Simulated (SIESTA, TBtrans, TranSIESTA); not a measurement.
# BN in line between two Ru chains (relaxed at zero bias, lead layers held): electron transport, part 3 of 3

Aim: the current through BN in line between two Ru chains (relaxed at zero bias, lead layers held) as the bias grows, with the potential solved under bias. The current runs along the third cell vector; the first and last atoms are layers of the leads.

SIESTA 5.4.2, TranSIESTA 5.4.2 and TBtrans 5.4.2; PBE, numerical atomic orbitals (DZP), PseudoDojo norm-conserving files converted to PSML; Green functions with half-infinite leads (the session's first sound run).

So far, transmission at the Fermi level: step 5 (T(E) at 0 V, case first run) 0.906; step 11 (bias 0.9 V) 0.920; step 12 (bias 1.2 V) 0.921; step 15 (case bias reversed, bias -0.3 V) 0.898; step 16 (case bias reversed, bias -0.6 V) 0.889.

### 17. Self-consistent junction under bias, case bias reversed, bias -0.9 V

This step: PBE, numerical atomic orbitals (DZP), PseudoDojo norm-conserving files converted to PSML; open system by non-equilibrium Green functions (TranSIESTA 5.4.2).

The bias moves on to -0.9 V from the last converged density.

The input, DEV.fdf:

```
SystemLabel DEV
NumberOfAtoms 14
NumberOfSpecies 3
%block ChemicalSpeciesLabel
  1 44 Ru
  2 5 B
  3 7 N
%endblock ChemicalSpeciesLabel
LatticeConstant 1.0 Ang
%block LatticeVectors
  9.000000 0.000000 0.000000
  0.000000 9.000000 0.000000
  0.000000 0.000000 29.625000
%endblock LatticeVectors
AtomicCoordinatesFormat Ang
%block AtomicCoordinatesAndAtomicSpecies
  4.500000 4.500000 1.125000 1
  4.500000 4.500000 3.375000 1
  4.500000 4.500000 5.625000 1
  4.500000 4.500000 7.875000 1
  4.500000 4.500000 10.054979 1
  4.500000 4.500000 12.205525 1
  4.500000 4.500000 14.241594 2
  4.500000 4.500000 15.556855 3
  4.500000 4.500000 17.407377 1
  4.500000 4.500000 19.525904 1
  4.500000 4.500000 21.750000 1
  4.500000 4.500000 24.000000 1
  4.500000 4.500000 26.250000 1
  4.500000 4.500000 28.500000 1
%endblock AtomicCoordinatesAndAtomicSpecies
XC.Functional GGA
XC.Authors PBE
PAO.BasisSize DZP
PAO.EnergyShift 0.01 Ry
PAO.SplitNorm 0.15
Mesh.Cutoff 300 Ry
ElectronicTemperature 300 K
Spin non-polarized
MaxSCFIterations 120
SCF.MustConverge true
SCF.DM.Tolerance 0.002
SCF.H.Tolerance 0.03 eV
TS.SCF.DM.Tolerance 0.0001
TS.SCF.H.Tolerance 3.675e-04 Ry
SCF.Mixer.Method Pulay
SCF.Mixer.Weight 0.1
SCF.Mixer.History 4
WriteMullikenPop 1
%block kgrid.MonkhorstPack
  1 0 0 0.0
  0 1 0 0.0
  0 0 6 0.0
%endblock kgrid.MonkhorstPack
%block TS.Elecs
  Left
  Right
%endblock TS.Elecs
%block TS.Elec.Left
  HS ELEC.TSHS
  DM-init bulk
  chemical-potential Left
  semi-inf-direction -A3
  electrode-position 1
  bulk true
  Eta 0.0001 eV
  Out-of-core true
  tbt.Out-of-core false
%endblock TS.Elec.Left
%block TS.Elec.Right
  HS ELEC.TSHS
  DM-init bulk
  chemical-potential Right
  semi-inf-direction +A3
  electrode-position end -1
  bulk true
  Eta 0.0001 eV
  Out-of-core true
  tbt.Out-of-core false
%endblock TS.Elec.Right
%block TS.ChemPots
  Left
  Right
%endblock TS.ChemPots
%block TS.ChemPot.Left
  mu V/2
  contour.eq
    begin
      C-Left
      T-Left
    end
%endblock TS.ChemPot.Left
%block TS.Contour.C-Left
  part circle
  from -100.0 eV + V/2 to -10 kT + V/2
  points 40
  method g-legendre
%endblock TS.Contour.C-Left
%block TS.Contour.T-Left
  part tail
  from prev to inf
  points 10
  method g-fermi
%endblock TS.Contour.T-Left
%block TS.ChemPot.Right
  mu -V/2
  contour.eq
    begin
      C-Right
      T-Right
    end
%endblock TS.ChemPot.Right
%block TS.Contour.C-Right
  part circle
  from -100.0 eV - V/2 to -10 kT - V/2
  points 40
  method g-legendre
%endblock TS.Contour.C-Right
%block TS.Contour.T-Right
  part tail
  from prev to inf
  points 10
  method g-fermi
%endblock TS.Contour.T-Right
TS.Elecs.Neglect.Principal true
TS.Contours.Eq.Pole 2.5 eV
%block TS.Contours.nEq
  neq
%endblock TS.Contours.nEq
%block TS.Contour.nEq.neq
  part line
  from -|V|/2 - 5 kT to |V|/2 + 5 kT
  delta 0.02 eV
  method mid-rule
%endblock TS.Contour.nEq.neq
SaveElectrostaticPotential true
DM.UseSaveDM true
SolutionMethod transiesta
TS.Voltage -0.9 eV
TS.SCF.dQ.Converge false
TS.Contours.nEq.Eta 0.005 eV
```

Launch:

```
> OMP_NUM_THREADS=1 mpirun -n 4 siesta DEV.fdf > reverse.scf-0.9.out
```

The job ended after 41 s (4 MPI ranks of Arm Neoverse V1, shared host; peak memory 1.2 GiB).

Electrostatic, mean over the points within 1.5 Å of the atoms' projections. Potential energy less that at 0 V, bias -0.9 V against z:

z (Å), potential energy less that at 0 V, bias -0.9 V (eV) and a bar from the least value:
```
        0     -0.450 #
        1     -0.444 #
        2     -0.438 #
        3     -0.432 #
        4     -0.427 ##
        5     -0.424 ##
        6     -0.425 ##
        7     -0.437 #
        8     -0.459 #
        9     -0.443 #
       10     -0.448 #
       11     -0.373 ###
       12     -0.478 
       13     -0.346 ####
       14     -0.111 ############
       15      0.137 ####################
       16      0.160 #####################
       17      0.400 ############################
       18      0.447 ##############################
       19      0.379 ############################
       20      0.414 #############################
       21      0.448 ##############################
       22      0.456 ##############################
       23      0.440 ##############################
       24      0.432 #############################
       25      0.431 #############################
       26      0.434 #############################
       27      0.438 #############################
       28      0.443 ##############################
       29      0.449 ##############################
```

The open region is not held to a fixed charge; it ends 0.017 electron over neutrality, which is small.

### 18. Transmission and current under bias, case bias reversed, bias -0.9 V

This step: PBE, numerical atomic orbitals (DZP), PseudoDojo norm-conserving files converted to PSML; open system by non-equilibrium Green functions (TBtrans 5.4.2).

The input, TBT.fdf:

```
TS.Voltage -0.9 eV
%block TBT.k
  1 0 0 0.0
  0 1 0 0.0
  0 0 1 0.0
%endblock TBT.k
%block TBT.Contour.line
  from -2.0125 eV to 2.0125 eV
  delta 0.025 eV
  method mid-rule
%endblock TBT.Contour.line
TBT.T.Bulk true
TBT.DOS.Gf true
TBT.T.Eig 3
TBT.Elecs.Eta 0.0001 eV
TBT.DOS.A true
TBT.Current.Orb true
%include DEV.fdf
```

Launch:

```
> OMP_NUM_THREADS=1 mpirun -n 4 tbtrans TBT.fdf > reverse.tbt-0.9.out
```

The job ended after 2.8 s (4 MPI ranks; peak memory 0.21 GiB).

One spin; bias -0.9 V. The transmission by energy, zero at the mean Fermi level:

| energy (eV) | transmission |
| --- | --- |
| -2.000 | 1.14 |
| -1.900 | 1.07 |
| -1.800 | 0.981 |
| -1.700 | 0.939 |
| -1.600 | 0.913 |
| -1.500 | 0.893 |
| -1.400 | 0.876 |
| -1.300 | 0.862 |
| -1.200 | 0.851 |
| -1.100 | 0.839 |
| -1.000 | 0.824 |
| -0.900 | 0.781 |
| -0.800 | 0.800 |
| -0.700 | 0.812 |
| -0.600 | 0.821 |
| -0.500 | 0.829 |
| -0.400 | 0.837 |
| -0.300 | 0.846 |
| -0.200 | 0.856 |
| -0.100 | 0.867 |
| 0.000 | 0.880 |
| 0.100 | 0.895 |
| 0.200 | 0.912 |
| 0.300 | 0.932 |
| 0.400 | 0.954 |
| 0.500 | 0.978 |
| 0.600 | 1.01 |
| 0.700 | 1.04 |
| 0.800 | 1.07 |
| 0.900 | 1.10 |
| 1.000 | 1.14 |
| 1.100 | 1.20 |
| 1.125 | 1.23 |
| 1.200 | 1.17 |
| 1.300 | 1.17 |
| 1.400 | 1.16 |
| 1.500 | 1.11 |
| 1.600 | 0.947 |
| 1.700 | 0.0512 |
| 1.800 | 0.0494 |
| 1.900 | 0.0491 |
| 2.000 | 0.0492 |

The current is -61.9 μA for both spins, so I/V is 0.887 G0. TBtrans prints one spin, half of that.

### 19. The series together

The runs compared:

```csv
bias (V),"current (A, both spins)"
-0.9,-6.19e-5
-0.6,-4.15e-5
-0.3,-2.09e-5
0.3,2.12e-5
0.6,4.26e-5
0.9,6.42e-5
1.2,8.56e-5
```

The runs together. Transmission against energy, zero at the mean Fermi level:

| energy (eV) | -0.9 | -0.6 | -0.3 | 0.6 | 0.9 | 1.2 |
| --- | --- | --- | --- | --- | --- | --- |
| -2.000 | 1.14 | 1.08 | 1.02 | 0.867 | 0.819 | 0.768 |
| -1.800 | 0.981 | 0.980 | 0.946 | 0.823 | 0.759 | 0.719 |
| -1.600 | 0.913 | 0.869 | 0.875 | 0.759 | 0.738 | 0.714 |
| -1.400 | 0.876 | 0.846 | 0.808 | 0.758 | 0.740 | 0.717 |
| -1.200 | 0.851 | 0.829 | 0.779 | 0.754 | 0.745 | 0.726 |
| -1.000 | 0.824 | 0.793 | 0.800 | 0.736 | 0.743 | 0.737 |
| -0.800 | 0.800 | 0.817 | 0.821 | 0.785 | 0.752 | 0.734 |
| -0.600 | 0.821 | 0.833 | 0.839 | 0.824 | 0.805 | 0.776 |
| -0.400 | 0.837 | 0.849 | 0.857 | 0.857 | 0.848 | 0.832 |
| -0.200 | 0.856 | 0.867 | 0.876 | 0.888 | 0.885 | 0.878 |
| 0.000 | 0.880 | 0.889 | 0.898 | 0.916 | 0.920 | 0.921 |
| 0.200 | 0.912 | 0.918 | 0.924 | 0.946 | 0.955 | 0.963 |
| 0.400 | 0.954 | 0.954 | 0.958 | 0.981 | 0.994 | 1.01 |
| 0.600 | 1.01 | 1.00 | 1.00 | 1.02 | 1.04 | 1.06 |
| 0.800 | 1.07 | 1.06 | 1.06 | 1.08 | 1.10 | 1.14 |
| 1.000 | 1.14 | 1.13 | 1.12 | 1.15 | 1.19 | 1.24 |
| 1.125 | 1.23 | 1.18 | 1.17 | 1.21 | 1.28 | 1.28 |
| 1.200 | 1.17 | 1.21 | 1.20 | 1.25 | 1.27 | 1.33 |
| 1.275 | 1.17 | 1.27 | 1.24 | 1.31 | 1.31 | 1.38 |
| 1.400 | 1.16 | 1.22 | 1.30 | 1.34 | 1.40 | 1.49 |
| 1.425 | 1.16 | 1.23 | 1.33 | 1.36 | 1.42 | 1.51 |
| 1.600 | 0.947 | 1.20 | 1.30 | 1.48 | 1.53 | 0.0616 |
| 1.750 | 0.0499 | 1.00 | 1.28 | 1.56 | 0.0595 | 0.0577 |
| 1.800 | 0.0494 | 0.777 | 1.25 | 1.46 | 0.0587 | 0.0569 |
| 2.000 | 0.0492 | 0.0399 | 0.0394 | 0.0377 | 0.0620 | 0.0554 |

### 20. Current against voltage, case bias reversed

This step: PBE, numerical atomic orbitals (DZP), PseudoDojo norm-conserving files converted to PSML; open system by non-equilibrium Green functions (SIESTA post-processed).

Current through one cell, both spins against bias:

```csv
bias (V),self-consistent (μA),from the zero-bias transmission (μA)
0.000,0,0
-0.300,-20.9,-21.1
-0.600,-41.5,-42.2
-0.900,-61.9,-63.4
```

### 21. The junction at zero bias: mesh = 200 and basis = "SZ"

This step: PBE, numerical atomic orbitals (SZ), PseudoDojo norm-conserving files converted to PSML; open system by non-equilibrium Green functions (TranSIESTA 5.4.2).

Changed here: mesh cutoff 200 Ry, basis SZ. The real-space mesh must resolve the hardest pseudopotential. The electrode was run again at this level first.

DEV.fdf: that of step 17 with these lines changed.

```diff
@@ -33,9 +33,9 @@
 XC.Authors PBE
-PAO.BasisSize DZP
+PAO.BasisSize SZ
 PAO.EnergyShift 0.01 Ry
 PAO.SplitNorm 0.15
-Mesh.Cutoff 300 Ry
+Mesh.Cutoff 200 Ry
 ElectronicTemperature 300 K
 Spin non-polarized
-MaxSCFIterations 120
+MaxSCFIterations 200
 SCF.MustConverge true
@@ -44,6 +44,6 @@
 TS.SCF.DM.Tolerance 0.0001
-TS.SCF.H.Tolerance 3.675e-04 Ry
+TS.SCF.H.Tolerance 2.205e-04 Ry
 SCF.Mixer.Method Pulay
 SCF.Mixer.Weight 0.1
-SCF.Mixer.History 4
+SCF.Mixer.History 10
 WriteMullikenPop 1
@@ -138,3 +138,3 @@
 SolutionMethod transiesta
-TS.Voltage -0.9 eV
+TS.Voltage 0 eV
 TS.SCF.dQ.Converge false
```

Launch:

```
> OMP_NUM_THREADS=1 mpirun -n 4 siesta DEV.fdf > main.v0.scf0.out
```

It took 20 s on 4 MPI ranks; peak memory 0.82 GiB.

This step gave:

- orbitals: 128
- excess charge of the open region: 0.103 e

The open region is not held to a fixed charge; it ends 0.10 electron over neutrality, which is much: levels can be shifted. The largest force on an atom between the electrode layers and over 3 Å from them is 3.3 eV/Å.

### 22. Transmission at zero bias: mesh = 200 and basis = "SZ"

This step: PBE, numerical atomic orbitals (SZ), PseudoDojo norm-conserving files converted to PSML; open system by non-equilibrium Green functions (TBtrans 5.4.2).

TBT.fdf: that of step 18 with these lines changed.

```diff
@@ -1,2 +1,2 @@
-TS.Voltage -0.9 eV
+TS.Voltage 0 eV
 %block TBT.k
```

Launch:

```
> OMP_NUM_THREADS=1 mpirun -n 4 tbtrans TBT.fdf > main.v0.tbt0.out
```

The job ended after 0.97 s (4 MPI ranks; peak memory 0.21 GiB).

Numbers from this step:

```
transmission at the Fermi level : 1.020
conductance                     : 1.020 G₀
thermopower                     : -0.1944 μV/K
```

One spin. Table of transmission by energy, zero at the Fermi level:

```csv
energy (eV),transmission
-2.000,0.907
-1.900,0.825
-1.800,0.824
-1.700,0.828
-1.600,0.837
-1.500,0.849
-1.400,0.863
-1.300,0.878
-1.200,0.893
-1.100,0.909
-1.000,0.925
-0.900,0.940
-0.800,0.955
-0.700,0.968
-0.600,0.980
-0.500,0.990
-0.400,0.999
-0.300,1.01
-0.200,1.01
-0.100,1.02
0.000,1.02
0.100,1.02
0.200,1.02
0.300,1.03
0.400,1.03
0.500,1.03
0.600,1.03
0.700,1.04
0.800,1.04
0.900,1.05
1.000,1.06
1.100,1.07
1.200,1.09
1.300,1.11
1.400,1.14
1.500,1.17
1.600,1.15
1.700,1.18
1.800,1.22
1.900,1.25
2.000,1.27
```

The conductance is 1.02 G0, 13 % over that of the case first run. The largest eigenchannels at the Fermi level pass 0.44, 0.44 and 0.13.

### 23. Current against voltage, case mesh cutoff 200 Ry, basis SZ

This step: PBE, numerical atomic orbitals (SZ), PseudoDojo norm-conserving files converted to PSML; open system by non-equilibrium Green functions (SIESTA post-processed).

The current through one cell, both spins by bias:

```
bias (V)  self-consistent (μA)  from the zero-bias transmission (μA)
   0.000                     0                                     0
   0.300                  24.2                                  23.7
   0.600                  49.1                                  47.3
```

### 24. Outcome

| Quantity | Value |
| --- | --- |
| conductance, first run | 0.906 G₀ |
| conductance, mesh cutoff 200 Ry, basis SZ | 1.02 G₀ |
| largest force component left on a free atom in the relaxation shown, at its settings | 0.0407 eV/Å |
| current at 1.2 V, first run | 85.6 μA |
| current at -0.9 V, bias reversed | -61.9 μA |
| current at 0.6 V, mesh cutoff 200 Ry, basis SZ | 49.1 μA |

The junction conducts 0.906 G0 at zero bias and carries 85.6 μA at 1.2 V. At ±0.9 V the two polarities differ by a factor of 1.04. In the case first run the junction passes 15 % of what the lead's channels allow. At 1.2 V the self-consistent current is 1.0 times what the zero-bias transmission gives. The open region's charge is off by over 0.1 electron in 1 of the runs shown, so levels there can be shifted. No spin polarisation was allowed, although thin structures of Ru can carry moments. The leads are evenly spaced chains of single atoms, an idealisation: real ones can dimerise or buckle, and some carry moments. Of the session's 31 records, 10 are not shown: repeated electrode runs and relaxations, cycles of the same form as earlier ones, some side tests of settings, or summaries that rest on unsound runs.

[Logs are printed without paths, hosts, clocks, repeated set-up lines and the standing remarks that a program may print on its own settings, such as how far it seeks lower states.]

[Hosts, paths, dates, database ids (printed as entryN), source tags and the programs' standing remarks are cut or masked in the printed files.]
